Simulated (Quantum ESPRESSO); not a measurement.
# AlAs: band edges, effective masses and transport, part 4 of 5

Wanted: the gap, valleys, effective masses and constant-relaxation-time transport of AlAs.

Quantum ESPRESSO 7.5; DFT PBEsol, scalar-relativistic, plane waves, GBRV ultrasoft pseudopotentials.

So far, gap on the ground-state mesh (eV): step 2 (a first look on a coarse mesh) 1.31; step 3 (relaxation) 1.33. The relaxed cell has a = 5.679 Å (conventional setting).

## 6. Bands along a path

Eigenvalues along a path through the zone show the dispersion between the points of the mesh.

A path through the symmetry points, for the eye.

The input, bands.in:

```
&control
  verbosity = 'high'
   calculation = 'bands'
   prefix = 'x'
   outdir = './tmp'
   pseudo_dir = './pseudo'
/
&system
  nbnd = 12
   ibrav = 0
   nat = 2
   ntyp = 2
   ecutwfc = 40.0
   ecutrho = 240.0
   occupations = 'fixed'
/
&electrons
  diago_full_acc = .true.
  diago_thr_init = 1.0d-9
   conv_thr = 1.0d-12
   mixing_beta = 0.7
   electron_maxstep = 100
/
ATOMIC_SPECIES
 Al     26.9815  Al.upf
 As     74.9216  As.upf
CELL_PARAMETERS angstrom
     0.000000000    2.839709429    2.839709429
     2.839709429    0.000000000    2.839709429
     2.839709429    2.839709429    0.000000000
ATOMIC_POSITIONS crystal
 Al     0.000000000   0.000000000   0.000000000
 As     0.250000000   0.250000000   0.250000000
K_POINTS crystal
 50
   0.000000000  0.000000000  0.000000000 1
  -0.062500000 -0.062500000  0.000000000 1
  -0.125000000 -0.125000000  0.000000000 1
  -0.187500000 -0.187500000  0.000000000 1
  -0.250000000 -0.250000000  0.000000000 1
  -0.312500000 -0.312500000  0.000000000 1
  -0.375000000 -0.375000000  0.000000000 1
  -0.437500000 -0.437500000  0.000000000 1
      [... 42 more points cut here ...]
```

Started as:

```console
$ OMP_NUM_THREADS=1 mpirun -n 4 pw.x -nk 4 -in bands.in > bands.out
```

The log of the run:

```text
[banner, memory and clock lines left out]
Program PWSCF v.7.5

     Atomic positions and unit cell read from directory:
     ./tmp/x.save/

     Message from routine setup:
     using ibrav=0 with symmetry is DISCOURAGED, use correct ibrav instead

     G-vector sticks info

     bravais-lattice index     =            0
     lattice parameter (alat)  =       7.5891  a.u.
     unit-cell volume          =     309.0639 (a.u.)^3
     number of atoms/cell      =            2
     number of atomic types    =            2
     number of electrons       =         8.00
     number of Kohn-Sham states=           12
     kinetic-energy cutoff     =      40.0000  Ry
     charge density cutoff     =     240.0000  Ry
     Exchange-correlation= SLA  PW   PSX  PSC
                           (   1   4  10   8   0   0   0)

     celldm(1)=   7.589056  celldm(2)=   0.000000  celldm(3)=   0.000000
     celldm(4)=   0.000000  celldm(5)=   0.000000  celldm(6)=   0.000000

     crystal axes: (cart. coord. in units of alat)
               a(1) = (   0.000000   0.707107   0.707107 )
               a(2) = (   0.707107   0.000000   0.707107 )
               a(3) = (   0.707107   0.707107   0.000000 )

     reciprocal axes: (cart. coord. in units 2 pi/alat)
               b(1) = ( -0.707107  0.707107  0.707107 )
               b(2) = (  0.707107 -0.707107  0.707107 )
               b(3) = (  0.707107  0.707107 -0.707107 )

     PseudoPot. # 1 for Al read from file:
     ./pseudo/Al.upf
     Pseudo is Ultrasoft + core correction, Zval =  3.0
     Using radial grid of  893 points,  3 beta functions with:
                l(1) =   0
                l(2) =   1
                l(3) =   2
     Q(r) pseudized with  8 coefficients,  rinner =    0.900   0.900   0.900
                                                       0.900   0.900

     PseudoPot. # 2 for As read from file:
     ./pseudo/As.upf
     Pseudo is Ultrasoft + core correction, Zval =  5.0
     Using radial grid of  875 points,  6 beta functions with:
                l(1) =   0
                l(2) =   0
                l(3) =   1
                l(4) =   1
                l(5) =   2
                l(6) =   2
     Q(r) pseudized with  8 coefficients,  rinner =    1.300   1.300   1.300
                                                       1.300   1.300

     atomic species   valence    mass     pseudopotential
     Al                3.00    26.98150     Al( 1.00)
     As                5.00    74.92160     As( 1.00)

     24 Sym. Ops. (no inversion) found

   Cartesian axes

     site n.     atom                  positions (alat units)
         1        Al     tau(   1) = (   0.0000000   0.0000000   0.0000000  )
         2        As     tau(   2) = (   0.3535534   0.3535534   0.3535534  )

   Crystallographic axes

     site n.     atom                  positions (cryst. coord.)
         1        Al     tau(   1) = (  0.0000000  0.0000000  0.0000000  )
         2        As     tau(   2) = (  0.2500000  0.2500000  0.2500000  )

     number of k points=    50
                       cart. coord. in units 2pi/alat
        k(    1) = (   0.0000000   0.0000000   0.0000000), wk =   0.0400000
        k(    2) = (   0.0000000   0.0000000  -0.0883883), wk =   0.0400000
        k(    3) = (   0.0000000   0.0000000  -0.1767767), wk =   0.0400000
        k(    4) = (  -0.0000000   0.0000000  -0.2651650), wk =   0.0400000
        k(    5) = (   0.0000000   0.0000000  -0.3535534), wk =   0.0400000
        k(    6) = (   0.0000000  -0.0000000  -0.4419417), wk =   0.0400000
        [...]

                       cryst. coord.
        k(    1) = (   0.0000000   0.0000000   0.0000000), wk =   0.0400000
        k(    2) = (  -0.0625000  -0.0625000   0.0000000), wk =   0.0400000
        k(    3) = (  -0.1250000  -0.1250000   0.0000000), wk =   0.0400000
        k(    4) = (  -0.1875000  -0.1875000   0.0000000), wk =   0.0400000
        k(    5) = (  -0.2500000  -0.2500000   0.0000000), wk =   0.0400000
        k(    6) = (  -0.3125000  -0.3125000   0.0000000), wk =   0.0400000
        [...]

     Dense  grid:    19579 G-vectors     FFT dimensions: (  40,  40,  40)

     Smooth grid:    10489 G-vectors     FFT dimensions: (  32,  32,  32)

     Dynamical RAM for                 wfc:       0.24 MB

     Dynamical RAM for     wfc (w. buffer):       0.24 MB

     Dynamical RAM for           str. fact:       0.60 MB

     Dynamical RAM for           local pot:       0.00 MB

     Dynamical RAM for          nlocal pot:       0.54 MB

     Dynamical RAM for                qrad:       2.49 MB

     Dynamical RAM for          rho,v,vnew:       2.36 MB

     Dynamical RAM for           G-vectors:       1.20 MB

     Dynamical RAM for          h,s,v(r/c):       0.03 MB

     Dynamical RAM for          <psi|beta>:       0.00 MB

     Dynamical RAM for                 psi:       0.48 MB

     Dynamical RAM for                hpsi:       0.48 MB

     Dynamical RAM for                spsi:       0.48 MB

     Dynamical RAM for      wfcinit/wfcrot:       0.49 MB

     Dynamical RAM for           addusdens:      14.19 MB

     The potential is recalculated from file :
     ./tmp/x.save/charge-density

     Starting wfcs are    8 randomized atomic wfcs +    4 random wfcs

     Band Structure Calculation
     Davidson diagonalization with overlap

     Computing kpt #:     1  of    13 on this pool

     Computing kpt #:     2  of    13 on this pool

     Computing kpt #:     3  of    13 on this pool

     Computing kpt #:     4  of    13 on this pool

     Computing kpt #:     5  of    13 on this pool

     Computing kpt #:     6  of    13 on this pool

     Computing kpt #:     7  of    13 on this pool

     Computing kpt #:     8  of    13 on this pool

     Computing kpt #:     9  of    13 on this pool

     Computing kpt #:    10  of    13 on this pool

     Computing kpt #:    11  of    13 on this pool

     Computing kpt #:    12  of    13 on this pool

     Computing kpt #:    13  of    13 on this pool

     ethr =  1.00E-09,  avg # of iterations = 55.2

     End of band structure calculation

          k = 0.0000 0.0000 0.0000 (  1363 PWs)   bands (ev):

    -7.1645   4.6928   4.6928   4.6928   6.5623   8.9217   8.9217   8.9217
    13.3228  13.6981  13.6981  16.0169

          k = 0.0000 0.0000-0.0884 (  1323 PWs)   bands (ev):

    -7.1133   4.1844   4.5470   4.5470   7.0972   8.7254   9.1448   9.1448
    13.0503  13.6380  13.7674  16.1372

          k = 0.0000 0.0000-0.1768 (  1323 PWs)   bands (ev):

    -6.9618   3.2825   4.1906   4.1906   8.0112   8.2610   9.7302   9.7302
    12.0087  13.9754  14.4316  16.4984

          k =-0.0000 0.0000-0.2652 (  1319 PWs)   bands (ev):

    -6.7174   2.3505   3.7597   3.7597   7.7135   8.6013  10.5345  10.5345
    11.4615  14.3218  15.5073  17.0988

     [... levels at further points cut ...]
          k = 0.0000 0.0000-0.7071 (  1298 PWs)   bands (ev):

    -5.2142  -0.7364   2.5131   2.5131   6.0254   6.8950  14.8926  14.8926
    16.2068  17.2474  17.2474  17.7826

     XML data file, pseudopotentials, collected wavefunctions
```

Wall time 4.3 s (4 MPI ranks of Arm Neoverse V1, shared host); peak memory 0.08 GiB.

The electronic bands at the labelled points (eV, zero at the Fermi or highest occupied level of the dense run; v1 is the highest filled band, c1 the lowest empty one):

```tsv
point	v3	v2	v1	c1	c2	c3	c4
Γ	0.00	0.00	0.00	1.87	4.23	4.23	4.23
halfway	-3.23	-1.35	-1.35	2.49	3.67	6.76	6.76
X	-5.43	-2.18	-2.18	1.33	2.20	10.20	10.20
halfway	-5.35	-2.73	-2.08	1.70	2.93	9.43	9.45
U	-5.17	-3.43	-1.81	2.14	4.88	8.09	8.20
jump to K	-5.17	-3.43	-1.81	2.14	4.88	8.09	8.20
halfway	-3.70	-2.01	-0.46	3.60	4.86	5.12	5.81
Γ	0.00	0.00	0.00	1.87	4.23	4.23	4.23
halfway	-3.41	-0.48	-0.48	2.49	4.85	4.85	6.31
L	-5.58	-0.83	-0.83	2.02	4.62	4.62	7.58
halfway	-5.27	-2.71	-1.55	3.58	4.15	6.60	7.54
W	-5.09	-3.19	-2.85	4.24	5.54	5.61	5.96
halfway	-5.28	-2.70	-2.56	2.40	3.31	8.02	8.73
X	-5.43	-2.18	-2.18	1.33	2.20	10.20	10.20
```

The electronic bands as a text plot (rows in eV, shown from -5.6 to 4.2 only):

```
    4.0 |++  +                       +++             ++ ++ +
    3.6 |  ++ ++              +++++                   ++    +
    3.2 |  +++  ++      +   ++     ++                +       +
    2.8 |         +    +                 +++        +         +
    2.4 | +   ++   ++++    +         +  +   +++   ++         + ++
    2.0 |+      ++      +++           ++       +++            +
    1.6 |         +++ ++                                       ++
    1.2 |            +
    0.8 |
    0.3 |
   -0.1 |**                      **********
   -0.5 | ***                   *  ***  *  ****
   -0.9 |    *                **               ******
   -1.3 |  ** **            **   **      **          *
   -1.7 |       **       ***       **               * *
   -2.1 |         *******       *                    * **      **
   -2.5 |    *        *       **           *          *  *   ***
   -2.9 |              **        **                    *  ***
   -3.3 |     **         *****              *           ****
   -3.7 |                       *
   -4.2 |       **                           **
   -4.6 |         *           **
   -5.0 |                  ***                 *       ******
   -5.4 |          ********                     *******      ****
         Γ           X  U|K            Γ         L        W     X
```

The path shows an indirect gap of 1.33 eV (valence top at Γ, conduction bottom at X). The least direct gap is 1.87 eV.

## 7. Curvature at the band edges

Central differences along 13 directions give the curvature at each extremum. Two step lengths are used, which the caption names.

bands.in: that of step 6 with these lines changed.

```diff
@@ -34,11 +34,11 @@
 K_POINTS crystal
- 50
-   0.000000000  0.000000000  0.000000000 1
-  -0.062500000 -0.062500000  0.000000000 1
-  -0.125000000 -0.125000000  0.000000000 1
-  -0.187500000 -0.187500000  0.000000000 1
-  -0.250000000 -0.250000000  0.000000000 1
-  -0.312500000 -0.312500000  0.000000000 1
-  -0.375000000 -0.375000000  0.000000000 1
-  -0.437500000 -0.437500000  0.000000000 1
-      [... 42 more points cut here ...]
+ 212
+   0.000000000 -0.500000000 -0.500000000 1
+   0.000000000 -0.481921848 -0.481921848 1
+   0.018078152 -0.500000000 -0.481921848 1
+   0.018078152 -0.481921848 -0.500000000 1
+   0.012783184 -0.487216816 -0.474433633 1
+  -0.012783184 -0.487216816 -0.500000000 1
+   0.012783184 -0.474433633 -0.487216816 1
+  -0.012783184 -0.500000000 -0.487216816 1
+      [... 204 more points cut here ...]
```

The log of the run:

```text
[banner, memory and clock lines left out]
Program PWSCF v.7.5

     Atomic positions and unit cell read from directory:
     ./tmp/x.save/

     Message from routine setup:
     using ibrav=0 with symmetry is DISCOURAGED, use correct ibrav instead

     G-vector sticks info

     bravais-lattice index     =            0
     lattice parameter (alat)  =       7.5891  a.u.
     unit-cell volume          =     309.0639 (a.u.)^3
     number of atoms/cell      =            2
     number of atomic types    =            2
     number of electrons       =         8.00
     number of Kohn-Sham states=           12
     kinetic-energy cutoff     =      40.0000  Ry
     charge density cutoff     =     240.0000  Ry
     Exchange-correlation= SLA  PW   PSX  PSC
                           (   1   4  10   8   0   0   0)

     celldm(1)=   7.589056  celldm(2)=   0.000000  celldm(3)=   0.000000
     celldm(4)=   0.000000  celldm(5)=   0.000000  celldm(6)=   0.000000

     crystal axes: (cart. coord. in units of alat)
               a(1) = (   0.000000   0.707107   0.707107 )
               a(2) = (   0.707107   0.000000   0.707107 )
               a(3) = (   0.707107   0.707107   0.000000 )

     reciprocal axes: (cart. coord. in units 2 pi/alat)
               b(1) = ( -0.707107  0.707107  0.707107 )
               b(2) = (  0.707107 -0.707107  0.707107 )
               b(3) = (  0.707107  0.707107 -0.707107 )

     PseudoPot. # 1 for Al read from file:
     ./pseudo/Al.upf
     Pseudo is Ultrasoft + core correction, Zval =  3.0
     Using radial grid of  893 points,  3 beta functions with:
                l(1) =   0
                l(2) =   1
                l(3) =   2
     Q(r) pseudized with  8 coefficients,  rinner =    0.900   0.900   0.900
                                                       0.900   0.900

     PseudoPot. # 2 for As read from file:
     ./pseudo/As.upf
     Pseudo is Ultrasoft + core correction, Zval =  5.0
     Using radial grid of  875 points,  6 beta functions with:
                l(1) =   0
                l(2) =   0
                l(3) =   1
                l(4) =   1
                l(5) =   2
                l(6) =   2
     Q(r) pseudized with  8 coefficients,  rinner =    1.300   1.300   1.300
                                                       1.300   1.300

     atomic species   valence    mass     pseudopotential
     Al                3.00    26.98150     Al( 1.00)
     As                5.00    74.92160     As( 1.00)

     24 Sym. Ops. (no inversion) found

   Cartesian axes

     site n.     atom                  positions (alat units)
         1        Al     tau(   1) = (   0.0000000   0.0000000   0.0000000  )
         2        As     tau(   2) = (   0.3535534   0.3535534   0.3535534  )

   Crystallographic axes

     site n.     atom                  positions (cryst. coord.)
         1        Al     tau(   1) = (  0.0000000  0.0000000  0.0000000  )
         2        As     tau(   2) = (  0.2500000  0.2500000  0.2500000  )

     number of k points=   212
                       cart. coord. in units 2pi/alat
        k(    1) = (  -0.7071068   0.0000000   0.0000000), wk =   0.0094340
        k(    2) = (  -0.6815404   0.0000000  -0.0000000), wk =   0.0094340
        k(    3) = (  -0.7071068   0.0255664  -0.0000000), wk =   0.0094340
        k(    4) = (  -0.7071068   0.0000000   0.0255664), wk =   0.0094340
        k(    5) = (  -0.6890286   0.0180782   0.0000000), wk =   0.0094340
        k(    6) = (  -0.6890286  -0.0180782   0.0000000), wk =   0.0094340
        [...]

                       cryst. coord.
        k(    1) = (   0.0000000  -0.5000000  -0.5000000), wk =   0.0094340
        k(    2) = (   0.0000000  -0.4819218  -0.4819218), wk =   0.0094340
        k(    3) = (   0.0180782  -0.5000000  -0.4819218), wk =   0.0094340
        k(    4) = (   0.0180782  -0.4819218  -0.5000000), wk =   0.0094340
        k(    5) = (   0.0127832  -0.4872168  -0.4744336), wk =   0.0094340
        k(    6) = (  -0.0127832  -0.4872168  -0.5000000), wk =   0.0094340
        [...]

     Dense  grid:    19579 G-vectors     FFT dimensions: (  40,  40,  40)

     Smooth grid:    10489 G-vectors     FFT dimensions: (  32,  32,  32)

     Dynamical RAM for                 wfc:       0.24 MB

     Dynamical RAM for     wfc (w. buffer):       0.24 MB

     Dynamical RAM for           str. fact:       0.60 MB

     Dynamical RAM for           local pot:       0.00 MB

     Dynamical RAM for          nlocal pot:       0.54 MB

     Dynamical RAM for                qrad:       2.49 MB

     Dynamical RAM for          rho,v,vnew:       2.36 MB

     Dynamical RAM for           G-vectors:       1.20 MB

     Dynamical RAM for          h,s,v(r/c):       0.03 MB

     Dynamical RAM for          <psi|beta>:       0.00 MB

     Dynamical RAM for                 psi:       0.48 MB

     Dynamical RAM for                hpsi:       0.48 MB

     Dynamical RAM for                spsi:       0.48 MB

     Dynamical RAM for      wfcinit/wfcrot:       0.49 MB

     Dynamical RAM for           addusdens:      14.19 MB

     The potential is recalculated from file :
     ./tmp/x.save/charge-density

     Starting wfcs are    8 randomized atomic wfcs +    4 random wfcs

     Band Structure Calculation
     Davidson diagonalization with overlap

     Computing kpt #:     1  of    53 on this pool

     Computing kpt #:     2  of    53 on this pool

     Computing kpt #:     3  of    53 on this pool

     Computing kpt #:     4  of    53 on this pool
     c_bands:  1 eigenvalues not converged

     Computing kpt #:     5  of    53 on this pool

     Computing kpt #:     6  of    53 on this pool

     Computing kpt #:     7  of    53 on this pool

     Computing kpt #:     8  of    53 on this pool

     Computing kpt #:     9  of    53 on this pool

     Computing kpt #:    10  of    53 on this pool

     Computing kpt #:    11  of    53 on this pool

     Computing kpt #:    12  of    53 on this pool

     Computing kpt #:    13  of    53 on this pool

     Computing kpt #:    14  of    53 on this pool

     Computing kpt #:    15  of    53 on this pool

     Computing kpt #:    16  of    53 on this pool

[...]
c_bands:  1 eigenvalues not converged

[...]
Computing kpt #:    46  of    53 on this pool

     Computing kpt #:    47  of    53 on this pool

     Computing kpt #:    48  of    53 on this pool
     c_bands:  1 eigenvalues not converged

     Computing kpt #:    49  of    53 on this pool
     c_bands:  1 eigenvalues not converged

     Computing kpt #:    50  of    53 on this pool

     Computing kpt #:    51  of    53 on this pool

     Computing kpt #:    52  of    53 on this pool

     Computing kpt #:    53  of    53 on this pool

     ethr =  1.00E-09,  avg # of iterations = 82.0

     End of band structure calculation

          k =-0.7071 0.0000 0.0000 (  1298 PWs)   bands (ev):

    -5.2142  -0.7364   2.5131   2.5131   6.0254   6.8950  14.8926  14.8926
    16.2068  17.2474  17.2474  17.7826

          k =-0.6815 0.0000-0.0000 (  1310 PWs)   bands (ev):

    -5.2248  -0.7205   2.5176   2.5176   6.0327   6.9031  14.8420  14.8420
    16.1370  17.3021  17.3021  17.6695

          k =-0.7071 0.0256-0.0000 (  1308 PWs)   bands (ev):

    -5.2138  -0.7330   2.4983   2.5017   6.0515   6.9217  14.8195  14.8837
    16.0964  17.1965  17.2034  17.9486

          k =-0.7071 0.0000 0.0256 (  1308 PWs)   bands (ev):

    -5.2138  -0.7330   2.4983   2.5017   6.0515   6.9217  14.8195  14.8837
    16.0964  17.1965  17.2034  17.9486

     [... levels at further points cut ...]
          k = 0.0111-0.0111-0.0111 (  1363 PWs)   bands (ev):

    -7.1621   4.6536   4.6899   4.6899   6.5941   8.9233   8.9270   8.9270
    13.3374  13.6808  13.6808  16.0007

     XML data file, pseudopotentials, collected wavefunctions
```

It took 16 s on 4 MPI ranks; peak memory 0.08 GiB; 64 s of CPU time.

This step gave:

* gap: 1.333 eV
* least direct gap at the extrema: 1.870 eV

Principal masses from central differences at 0.008 and 0.03 1/Å; none where several bands meet, where no mass tensor could be fitted or where the gap at the point is too small for a parabola; 0.04 and 0.08 1/Å away from Γ, extrapolated to zero step, since the plane-wave count jumps with k. Band extrema:

```tsv
band	point	k1	k2	k3	valleys in the zone	degeneracy	E - E_VBM (eV)	direct gap there (eV)	m1 (m_e)	m2 (m_e)	m3 (m_e)	DOS mass of one valley (m_e)	conductivity mass (m_e)	non-parabolicity (1/eV)
conduction	X	0	-0.5	-0.5	3	1	1.333	3.512	0.233	0.233	0.839	0.357	0.307	-
conduction	Γ	0	0	0	1	1	1.87	1.87	0.106	0.106	0.106	0.106	0.106	0.67
conduction	L	0	0	0.5	4	1	2.019	2.846	0.139	0.139	1.66	0.318	0.2	-
valence	Γ	0	0	0	1	3	0	1.87	-	-	-	-	-	-
```

Cartesian directions of the cell. Directional masses, by row:

```tsv
band	point	branch from the edge	offset from the edge (eV)	m along 100 (m_e)	m along 010 (m_e)	m along 001 (m_e)	m along 110 (m_e)	m along 101 (m_e)	m along 011 (m_e)	m along 111 (m_e)
conduction	X	1	0	0.84	0.233	0.233	0.365	0.365	0.234	0.307
conduction	Γ	1	0	0.105	0.105	0.105	0.106	0.106	0.106	0.106
conduction	L	1	0	0.2	0.2	0.2	0.357	0.139	0.139	0.155
valence	Γ	1	0	0.471	0.471	0.471	5.02	5.02	5.02	1.19
valence	Γ	2	0	0.471	0.471	0.471	0.471	0.471	0.471	1.19
valence	Γ	3	0	0.11	0.11	0.11	0.0911	0.0911	0.0911	0.0861
```

Band alignment, in eV, zero at the valence-band maximum:

```tsv
	energy (eV)
conduction X	1.33
conduction Γ	1.87
conduction L	2.02
valence Γ	0.00
valence Γ	0.00
valence Γ	0.00
```

The refined gap is 1.333 eV, within a few meV of the value on the ground-state mesh. The valence top is threefold here, which spin–orbit coupling would split.

[end of part 4 of 5]

[Launcher and loader lines and one remark on files are left out of these logs.]

[Logs are printed without paths, hosts, clocks, repeated set-up lines and the standing remarks that a program may print on its own settings, such as how far it seeks lower states.]

[Hosts, paths, dates, database ids (printed as entryN), source tags and the programs' standing remarks are cut or masked in the printed files.]
